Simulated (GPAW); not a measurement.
# Quasiparticle gap of Te2W (bilayer of trigonal-prismatic sheets, stacked parallel) in GPAW

Aim: the G0W0 gap of Te2W (bilayer of trigonal-prismatic sheets, stacked parallel) on LDA, step by step.

Method: LDA and many-body steps on it, plane waves, in GPAW 26.7.0.

## Step 1: The starting structure

The cell holds 6 atoms: 2 W and 4 Te. Cell: a = 3.550 Å, b = 3.550 Å, c = 21.500 Å, α = 90.0°, β = 90.0°, γ = 120.0°. It derives from Te2W. Vacuum lies along c.

The start is a generated structure, not a measured one. Spin-orbit coupling is left out unless a step names it.

## Step 2: Relaxation

This step: GPAW 26.7.0; DFT, LDA, plane waves, PAW.

Gaps follow bond lengths, so the structure is brought to rest first.

Input file run.py:

```python
import json
import numpy as np
from gpaw.mpi import world
from ase import Atoms
from ase.constraints import FixSymmetry
from ase.filters import FrechetCellFilter
from ase.optimize import BFGS
from gpaw import GPAW, PW, FermiDirac

atoms = Atoms(['W', 'Te', 'Te', 'W', 'Te', 'Te'],
    cell=[[3.5500000000, 0.0000000000, 0.0000000000],
      [-1.7750000000, 3.0743901834, 0.0000000000],
      [0.0000000000, 0.0000000000, 21.5000000000]],
    scaled_positions=[[0.3333333333, 0.6666666667, 0.3390697675],
      [0.6666666667, 0.3333333333, 0.4232558139],
      [0.6666666667, 0.3333333333, 0.2548837209],
      [0.0000000000, 0.0000000000, 0.6609302325],
      [0.3333333333, 0.6666666667, 0.7451162791],
      [0.3333333333, 0.6666666667, 0.5767441861]],
    pbc=(True, True, False))
atoms.set_constraint(FixSymmetry(atoms))
atoms.calc = GPAW(mode=PW(550),
    xc='LDA',
    kpts={'size': (9, 9, 1), 'gamma': True},
    occupations=FermiDirac(0.02),
    convergence={'density': 1e-5},
    txt='relax.txt')
steps = []
opt = BFGS(FrechetCellFilter(atoms, mask=[1, 1, 0, 0, 0, 1]), logfile='bfgs.log')
opt.attach(lambda: steps.append([atoms.get_potential_energy(), atoms.cell[:], atoms.positions.copy(), atoms.get_forces()]))
converged = opt.run(fmax=0.03, steps=50)
res = {'converged': bool(converged), 'steps': steps, 'cell': atoms.cell[:], 'frac': atoms.get_scaled_positions()}

if world.rank == 0:
    with open('result.json', 'w') as f:
        json.dump(res, f, default=lambda x: x.tolist())
```

The run is started by

```console
$ mpirun -n 8 gpaw python run.py
```

Numbers of over 12 decimals in the logs are rounded to 6 here.

The log of the run:

```text
Step     Time          Energy          fmax
BFGS:    0       -41.522200        0.887775
BFGS:    1       -41.564454        0.763439
BFGS:    2       -41.636893        0.261236
[...]
BFGS:    6       -41.667015        0.092241
BFGS:    7       -41.667195        0.029203
```

It took 96 s on 8 MPI ranks of Arm Neoverse V1, shared host; peak memory 2.1 GiB.

The steps of the relaxation:

```
step  energy less that of the first step (eV)  largest force (eV/Å)
   1                                   0.0000                0.6907
   2                                  -0.0423                0.5049
   3                                  -0.1147                0.2612
   4                                  -0.1187                0.1884
   5                                  -0.1373                0.1641
   6                                  -0.1433                0.1800
   7                                  -0.1448                0.0922
   8                                  -0.1450                0.0292
```

The atoms that moved most (Å):

```
atom     dx     dy      dz  length
 Te3  0.000  0.000   0.015   0.015
 Te5  0.000  0.000  -0.015   0.015
 Te6  0.000  0.000   0.011   0.011
 Te2  0.000  0.000  -0.010   0.010
```

Final coordinates:

```xyz
6
Lattice="3.4660 0.0000 0.0000 -1.7330 3.0016 0.0000 0.0000 0.0000 21.5000" Properties=species:S:1:pos:R:3
W     0.0000    2.0011    7.2909
Te    1.7330    1.0005    9.0903
Te    1.7330    1.0005    5.4951
W     0.0000    0.0000   14.2080
Te    0.0000    2.0011   16.0049
Te    0.0000    2.0011   12.4108
```

## Step 3: Ground state

The ground-state density comes first.

Input file run.py:

```python
import json
import numpy as np
from gpaw.mpi import world
from ase import Atoms
from gpaw import GPAW, PW, FermiDirac

atoms = Atoms(['W', 'Te', 'Te', 'W', 'Te', 'Te'],
    cell=[[3.4659753393, 0.0000000000, 0.0000000000],
      [-1.7329876696, 3.0016226927, 0.0000000000],
      [0.0000000000, 0.0000000000, 21.5000000000]],
    scaled_positions=[[0.3333333333, 0.6666666667, 0.3391138506],
      [0.6666666667, 0.3333333333, 0.4228050757],
      [0.6666666667, 0.3333333333, 0.2555880002],
      [1.0000000000, 0.0000000000, 0.6608353544],
      [0.3333333333, 0.6666666667, 0.7444130549],
      [0.3333333333, 0.6666666667, 0.5772475873]],
    pbc=(True, True, False))
calc = GPAW(mode=PW(450),
    xc='LDA',
    kpts={'size': (12, 12, 1), 'gamma': True},
    occupations=FermiDirac(0.001),
    nbands=-9,
    convergence={'density': 1e-6, 'bands': -3},
    maxiter=100,
    txt='gs.txt')
atoms.calc = calc
res = {'energy': atoms.get_potential_energy(), 'forces': atoms.get_forces(), 'stress': atoms.get_stress()}
kpts = calc.get_ibz_k_points()
res['kpts'] = kpts
res['eigenvalues'] = [calc.get_eigenvalues(kpt=k) for k in range(len(kpts))]
res['n_electrons'] = calc.get_number_of_electrons()
calc.write('gs.gpw')

if world.rank == 0:
    with open('result.json', 'w') as f:
        json.dump(res, f, default=lambda x: x.tolist())
```

The run is started by

```console
$ mpirun -n 8 gpaw python run.py
```

The log of the run:

```text
__  _  _
 | _ |_)|_||  |
 |__||  | ||/\| - 26.7.0

Input parameters:
  mode=PW(ecut=450.000000),
  convergence={'density': 1e-06, 'bands': -3},
  kpts=MonkhorstPack(size=(12, 12, 1), gamma=True),
  maxiter=100,
  nbands=-9,
  occupations=Occupations(name='fermi-dirac', width=0.001, fixmagmom=False),
  xc=XC(name='LDA')
  [... matrices ...]
Diagonalizing LCAO Hamiltonian
Converting LCAO to pw mode

        Te

                W
        Te

            Te

        W

            Te

Atoms  # Å, Bohr magnetons
|   | symbol |         x |        y |         z |    initial magnetic moments |
| 0 |      W | -0.000000 | 2.001082 |  7.290948 | ( 0.0000,  0.0000,  0.0000) |
| 1 |     Te |  1.732988 | 1.000541 |  9.090309 | ( 0.0000,  0.0000,  0.0000) |
| 2 |     Te |  1.732988 | 1.000541 |  5.495142 | ( 0.0000,  0.0000,  0.0000) |
| 3 |      W |  3.465975 | 0.000000 | 14.207960 | ( 0.0000,  0.0000,  0.0000) |
| 4 |     Te | -0.000000 | 2.001082 | 16.004881 | ( 0.0000,  0.0000,  0.0000) |
| 5 |     Te | -0.000000 | 2.001082 | 12.410823 | ( 0.0000,  0.0000,  0.0000) |

Unit cell  # Å
| periodic |         x |        y |         z |   lengths |     angles |
|      yes |  3.465975 | 0.000000 |  0.000000 |  3.465975 |  90.000000 |
|      yes | -1.732988 | 3.001623 |  0.000000 |  3.465975 |  90.000000 |
|       no |  0.000000 | 0.000000 | 21.500000 | 21.500000 | 120.000000 |

Number of symmetries: 6
Symmetry operations  # r_c * U_cc + t_c -> r_c
|   | kind |            matrix            |
| 0 |  σ   |  1, 1, 0,  0,-1, 0,  0, 0, 1 |
| 1 |  E   |  1, 0, 0,  0, 1, 0,  0, 0, 1 |
| 2 |  C3  |  0, 1, 0, -1,-1, 0,  0, 0, 1 |
| 3 |  σ   |  0,-1, 0, -1, 0, 0,  0, 0, 1 |
| 4 |  σ   | -1, 0, 0,  1, 1, 0,  0, 0, 1 |
| 5 |  C3  | -1,-1, 0,  1, 0, 0,  0, 0, 1 |

BZ-sampling:
  Number of BZ points: 144
  Number of IBZ points: 19

  Monkhorst-Pack size: [12, 12, 1]
  Monkhorst-Pack shift: [0.041667, 0.041667, 0.0]

K-points  # in reciprocal-cell coordinates
|     |                                coordinates |     weight |
|   0 | ( -0.00000000,  -0.00000000,   0.00000000) | 0.00694444 |
|   1 | (  0.08333333,  -0.00000000,   0.00000000) | 0.04166667 |
|   2 | (  0.16666667,  -0.08333333,   0.00000000) | 0.04166667 |
|   3 | (  0.16666667,  -0.00000000,   0.00000000) | 0.04166667 |
|   4 | (  0.25000000,  -0.08333333,   0.00000000) | 0.08333333 |
|   5 | (  0.25000000,  -0.00000000,   0.00000000) | 0.04166667 |
|   6 | (  0.33333333,  -0.16666667,   0.00000000) | 0.04166667 |
|   7 | (  0.33333333,  -0.08333333,   0.00000000) | 0.08333333 |
|   8 | (  0.33333333,  -0.00000000,   0.00000000) | 0.04166667 |
|   9 | (  0.33333333,   0.33333333,   0.00000000) | 0.01388889 |
| ... |                                            |            |
|  18 | (  0.50000000,   0.50000000,   0.00000000) | 0.02083333 |

Plane wave coefficients: 4926
Cutoff: 450.000000 eV

Spin-components: 1 (collinear spins)
Bands:           35
Projectors:      32
Spin-degeneracy: 2
Datatype:        complex128

  Storage: CPU
  Wave functions: 50_657_040 bytes (6_332_130 per core)
  Projectors: 37_630_944 bytes (4_703_868 per core)
  [... matrices ...]
Parallelization:
  kpt:    4
  domain: 2
  band:   1

Density:
  Valence electrons: 52.0
  Components: 1
  Grid points: [ 18  18 108]
  Charge: 0.0  # |e|

Potential:
  Grid points: [ 18  18 108]

species:
  W:
    name:    Tungsten
    Z:       74.0
    valence: 14
    core:    60
    charge:  0.0  # [|e|]
    compensation charges:
      type: gauss
      rc: 0.40  # [Å]
      lmax: 2
    cutoffs:
      filter: 2.36  # [Å]
      core: 3.02  # [Å]
    projectors
    | kind |    occ | energy [eV] | rcut [Å] |
    |   5s |  2.000 |     -79.053 |    1.344 |
    |   6s |  2.000 |      -5.886 |    1.344 |
    |   5p |  6.000 |     -43.417 |    1.355 |
    |   6p |  0.000 |      -1.469 |    1.355 |
    |   5d |  4.000 |      -4.693 |    1.228 |
    |    d |        |      22.518 |    1.228 |

    Using partial waves for W as LCAO basis

  Te:
    name:    Tellurium
    Z:       52.0
    valence: 6
    core:    46
    charge:  0.0  # [|e|]
    compensation charges:
      type: gauss
      rc: 0.36  # [Å]
      lmax: 2
    cutoffs:
      filter: 2.09  # [Å]
      core: 3.17  # [Å]
    projectors
    | kind |    occ | energy [eV] | rcut [Å] |
    |   5s |  2.000 |     -15.337 |    1.180 |
    |   5p |  4.000 |      -6.113 |    1.196 |
    |    s |        |      11.875 |    1.180 |
    |    p |        |      21.098 |    1.196 |
    |    d |        |       0.000 |    1.238 |

    Using partial waves for Te as LCAO basis

Reference energy: -1615582.197001  # eV

eigensolver:
  PPCG
  Converge bands: -3
  niter=2

density mixing:
  MSR1-Mixer
  Pratt-step length: 0.05
  Maximum mixing coefficient: 0.75
  Old densities: 10
  SVD Regularization: 0.005
  Good broyden scale: 1.0
  Trust region scale: 1.0
  Backstep threshold: 4.0
  History deletion threshold: 6.0
  Fourier metric: weight=20.0, sigma=0.015

occupation numbers:
  Fermi-Dirac:
    width: 0.0010  # eV

poisson solver:
  ecut: 3600.000000  # eV

xc functional:
  name: None

Initialization done in: 3.191 s

convergence criteria:
- Maximum integral of absolute [dens]ity change: 1e-06 electrons / valence electron
- Maximum [total energy] change in last 3 cyles: 0.0005 eV / valence electron
- Maximum integral of absolute [eigenst]ate change: 4e-08 eV^2 / valence electron
maximum number of iterations: 100

SCF iterations
|iter     |     time |      energy | eigst |  dens |
|iter:   1|  |  -42.373719 | +0.38 |       |
|iter:   2|  |  -42.163509 | -1.09 | -1.19 |
|iter:   3|  |  -41.677562 | -1.46 | -1.24 |
|iter:   4|  |  -41.895166 | -1.11 | -1.61 |
|iter:   5|  |  -41.655081 | -1.19 | -1.63 |
|iter:   6|  |  -41.648040 | -2.16 | -2.02 |
|iter:   7|  |  -41.637054c| -2.65 | -2.23 |
|iter:   8|  |  -41.637482c| -3.70 | -2.77 |
|iter:   9|  |  -41.637020c| -3.77 | -2.96 |
|iter:  10|  |  -41.636967c| -4.85 | -3.37 |
|iter:  11|  |  -41.636965c| -5.95 | -3.87 |
|iter:  12|  |  -41.636965c| -6.68 | -4.38 |
|iter:  13|  |  -41.636965c| -7.23 | -5.10 |
|iter:  14|  |  -41.636965c| -7.52c| -5.57 |
|iter:  15|  |  -41.636965c| -7.71c| -6.10c|

Converged in 15 steps
SCF loop duration: 24.683 s (1.646 s/step)
Energy contributions relative to reference atoms: (reference = -1615582.197001)
  [... matrices ...]
Energy contributions:
  Kinetic:          59.994108
  Coulomb:         -56.302681
  Zero:              0.053904
  External:          0.000000
  Xc:              -45.382296
  Entropy:          -0.000000
  Spinorbit:         0.000000
  ----------------------------
  Free energy:     -41.636965
  Extrapolated:    -41.636965

dipole moment: (-9.321108, -9.505152, -0.011362)  # |e|*Ang

Fermi level: 3.975
Eigenvalues  # (at kpt = [-0.000, -0.000, 0.000])
| band index |      eig [eV] | occ [0-2] |
|          0 |       -69.844 |     2.000 |
|        ... |               |           |
|         18 |         1.935 |     2.000 |
|         19 |         2.244 |     2.000 |
|         20 |         2.858 |     2.000 |
|         21 |         2.858 |     2.000 |
|         22 |         2.920 |     2.000 |
|         23 |         2.920 |     2.000 |
|         24 |         2.935 |     2.000 |
|         25 |         3.761 |     2.000 |
|         26 |         7.019 |     0.000 |
[...]
|         33 |         7.479 |     0.000 |
|         34 |         7.879 |     0.000 |

Gap: 1.162 eV
Transition (v -> c):
  (s=0, k=9, n=25, [0.33, 0.33, 0.00]) -> (s=0, k=10, n=26, [0.42, -0.17, 0.00])
Direct/indirect transitions are different
Direct gap: 1.174 eV
Transition at: (s=0, k=9, n=25, [0.33, 0.33, 0.00])
vacuum-level: 8.726  # V

Forces  # eV/Ang
|        x |        y |        z |
| -0.00000 |  0.00000 | -0.02937 |  # W    0
| -0.00000 | -0.00000 |  0.01128 |  # Te   1
| -0.00000 |  0.00000 |  0.00553 |  # Te   2
| -0.00000 |  0.00000 |  0.00884 |  # W    3
|  0.00000 |  0.00000 |  0.00250 |  # Te   4
| -0.00000 | -0.00000 |  0.00124 |  # Te   5

Force computation time: 0.126  # s

Stress tensor  # eV/Ang^3
|         x |         y |        z |
|  0.000488 | -0.000000 | 0.000000 |
| -0.000000 |  0.000488 | 0.000000 |
|  0.000000 |  0.000000 | 0.000382 |

Stress computation time: 0.783  # s

# Writing to gs.gpw (mode='')
  [... matrices ...]
```

Elapsed: 31 s, on 8 MPI ranks; peak memory 1.4 GiB; 3.5 min of CPU time.

Numbers from this step:

```yaml
total_energy: -41.64 eV
gap: 1.162 eV
k_of_the_valence_top: 0.3333, 0.3333, 0
k_of_the_conduction_bottom: 0.4167, -0.1667, 0
least_direct_gap: 1.174 eV
```

The gap is indirect, with the least direct gap 0.011 eV higher.

## Step 4: Bands along the symmetry lines

Levels along a band path, at the cheap level, show where the edges lie and whether the meshes to come will hold them.

Input file run.py:

```python
import json
import numpy as np
from gpaw.mpi import world
from gpaw import GPAW

path = [[0.000000, 0.000000, 0.000000],
    [0.062500, 0.000000, 0.000000],
    [0.125000, 0.000000, 0.000000],
    [0.187500, 0.000000, 0.000000],
    [0.250000, 0.000000, 0.000000],
    [0.312500, 0.000000, 0.000000],
    [0.375000, 0.000000, 0.000000],
    [0.437500, 0.000000, 0.000000],
    [0.500000, 0.000000, 0.000000],
    [0.479167, 0.041667, 0.000000],
    [0.458333, 0.083333, 0.000000],
    [0.437500, 0.125000, 0.000000],
    [0.416667, 0.166667, 0.000000],
    [0.395833, 0.208333, 0.000000],
    [0.375000, 0.250000, 0.000000],
    [0.354167, 0.291667, 0.000000],
    [0.333333, 0.333333, 0.000000],
    [0.291667, 0.291667, 0.000000],
    [0.250000, 0.250000, 0.000000],
    [0.208333, 0.208333, 0.000000],
    [0.166667, 0.166667, 0.000000],
    [0.125000, 0.125000, 0.000000],
    [0.083333, 0.083333, 0.000000],
    [0.041667, 0.041667, 0.000000],
    [0.000000, 0.000000, 0.000000]]
calc = GPAW('gs.gpw').fixed_density(kpts=path,
    symmetry='off',
    nbands=36,
    convergence={'bands': 32},
    txt='bands.txt')
res = {}
kpts = calc.get_ibz_k_points()
res['kpts'] = kpts
res['eigenvalues'] = [calc.get_eigenvalues(kpt=k) for k in range(len(kpts))]
res['n_electrons'] = calc.get_number_of_electrons()

if world.rank == 0:
    with open('result.json', 'w') as f:
        json.dump(res, f, default=lambda x: x.tolist())
```

The run is started by

```console
$ mpirun -n 8 gpaw python run.py
```

The log of the run:

```text
Diagonalizing LCAO Hamiltonian
Converting LCAO to pw mode
convergence criteria:
- Maximum integral of absolute [eigenst]ate change: 4e-08 eV^2 / valence electron
maximum number of iterations: 100

SCF iterations
|iter     |     time |      energy | eigst |  dens |
|iter:   1|  |             | +0.28 |       |
|iter:   2|  |             | -1.21 |       |
|iter:   3|  |             | -2.39 |       |
[...]
|iter:   9|  |             | -6.65 |       |
|iter:  10|  |             | -7.17 |       |
|iter:  11|  |             | -7.57c|       |
SCF steps: 11
  __  _  _
 | _ |_)|_||  |
 |__||  | ||/\| - 26.7.0

Input parameters:
  mode=PW(ecut=450.000000),
  convergence={'bands': 32},
  gpts=array([ 18,  18, 108]),
  kpts=KPoints(kpts=array([[0.      , 0.      , 0.      ],
         [0.0625  , 0.      , 0.      ],
         [0.125   , 0.      , 0.      ],
         [0.1875  , 0.      , 0.      ],
[...]
[0.479167, 0.041667, 0.      ],
         [0.458333, 0.083333, 0.      ],
[...]
[0.416667, 0.166667, 0.      ],
[...]
[0.25    , 0.25    , 0.      ],
[...]
[0.125   , 0.125   , 0.      ],
         [0.083333, 0.083333, 0.      ],
         [0.041667, 0.041667, 0.      ],
         [0.      , 0.      , 0.      ]])),
  maxiter=100,
  nbands=36,
  occupations=Occupations(name='fermi-dirac', width=0.001, fixmagmom=False),
  parallel={},
  symmetry=Symmetry(point_group=False, time_reversal=False),
  xc=XC(name='LDA')
  [... matrices ...]
timing:  # [seconds]
  Total: 0.034  # ━━━━━━━━━━━━━━━━━━━━━━━━━━━━━━━━━━━━━━━━━━━━━━━━━━━━━━━━━━━
```

Wall time 41 s (8 MPI ranks); peak memory 1.6 GiB.

This step gave:

```
gap                        : 1.121 eV
k of the valence top       : 0.3333, 0.3333, 0
k of the conduction bottom : 0.2083, 0.2083, 0
least direct gap           : 1.174 eV
```

The gap is 1.121 eV, −0.042 eV from the run before at this level.

Electronic bands along the path, in eV, zero at the top of the highest filled band:

```
  point  band 23  band 24  band 25  band 26  band 27  band 28  band 29  band 30
      Γ    -0.86    -0.86    -0.84    -0.02     3.24     3.24     3.37     3.37
halfway    -1.19    -1.11    -1.06    -0.86     1.47     1.85     2.29     2.48
      M    -1.11    -0.99    -0.52    -0.34     1.86     1.92     2.05     2.25
halfway    -2.00    -1.76    -0.40    -0.29     1.69     1.75     2.35     2.45
      K    -2.04    -1.92    -0.09     0.00     1.17     1.23     1.91     2.02
halfway    -1.21    -0.93    -0.66    -0.62     1.21     1.52     2.03     2.08
      Γ    -0.86    -0.86    -0.84    -0.02     3.24     3.24     3.37     3.37
```

## Step 5: Empty states on the mesh, 9×9×1 mesh, 373 bands

The sums over transitions need many empty states on a uniform mesh; this step solves for them.

Input file run.py:

```python
import json
import numpy as np
from gpaw.mpi import world
from gpaw import GPAW

calc = GPAW('gs.gpw').fixed_density(kpts={'size': (9, 9, 1), 'gamma': True},
    parallel={'domain': 1, 'band': 1},
    txt='nscf.txt')
calc.diagonalize_full_hamiltonian(nbands=373)
calc.write('full.gpw', mode='all')
res = {}
kpts = calc.get_ibz_k_points()
res['kpts'] = kpts
res['eigenvalues'] = [calc.get_eigenvalues(kpt=k) for k in range(len(kpts))]
res['n_electrons'] = calc.get_number_of_electrons()

if world.rank == 0:
    with open('result.json', 'w') as f:
        json.dump(res, f, default=lambda x: x.tolist())
```

The run is started by

```console
$ mpirun -n 8 gpaw python run.py
```

The log of the run:

```text
Diagonalizing LCAO Hamiltonian
Converting LCAO to pw mode
convergence criteria:
- Maximum integral of absolute [eigenst]ate change: 4e-08 eV^2 / valence electron
maximum number of iterations: 100

SCF iterations
|iter     |     time |      energy | eigst |  dens |
|iter:   1|  |             | +0.29 |       |
|iter:   2|  |             | -1.15 |       |
|iter:   3|  |             | -2.17 |       |
[...]
|iter:  28|  |             | -7.18 |       |
|iter:  29|  |             | -7.28 |       |
|iter:  30|  |             | -7.41c|       |
SCF steps: 30
  __  _  _
 | _ |_)|_||  |
 |__||  | ||/\| - 26.7.0

Input parameters:
  mode=PW(ecut=450.000000),
  convergence={'density': 1e-06, 'bands': -3},
  gpts=array([ 18,  18, 108]),
  kpts=MonkhorstPack(size=(9, 9, 1), gamma=True),
  maxiter=100,
  nbands=35,
  occupations=Occupations(name='fermi-dirac', width=0.001, fixmagmom=False),
  parallel={'domain': 1, 'band': 1},
  xc=XC(name='LDA')
Matrix size: 4761x4761
# Writing to full.gpw (mode='all')
  [... matrices ...]

timing:  # [seconds]
  Total: 355.624  # ━━━━━━━━━━━━━━━━━━━━━━━━━━━━━━━━━━━━━━━━━━━━━━━━━━━━━━━━━
```

It took 6.4 min on 8 MPI ranks; peak memory 14 GiB.

This step gave:

```yaml
gap: 1.174 eV
k_of_the_valence_top: 0.3333, 0.3333, 0
k_of_the_conduction_bottom: 0.3333, 0.3333, 0
least_direct_gap: 1.174 eV
k_points_computed: 12
lowest_point_of_the_top_converged_band_above_the_valence_top: 70.2903 eV
```

On this mesh the gap is 1.174 eV.

[end of part 1 of 2]

[Paths, hosts, dates, memory and timing lines, banners, echoed tables and standing remarks are left out of the program output.]

[Logs are printed without paths, hosts, clocks, repeated set-up lines and the standing remarks that a program may print on its own settings, such as how far it seeks lower states.]

[Runs of the session that timed out or met a known fault of the program may be left out.]

[Hosts, paths, dates, database ids (printed as entryN), source tags and the programs' standing remarks are cut or masked in the printed files.]
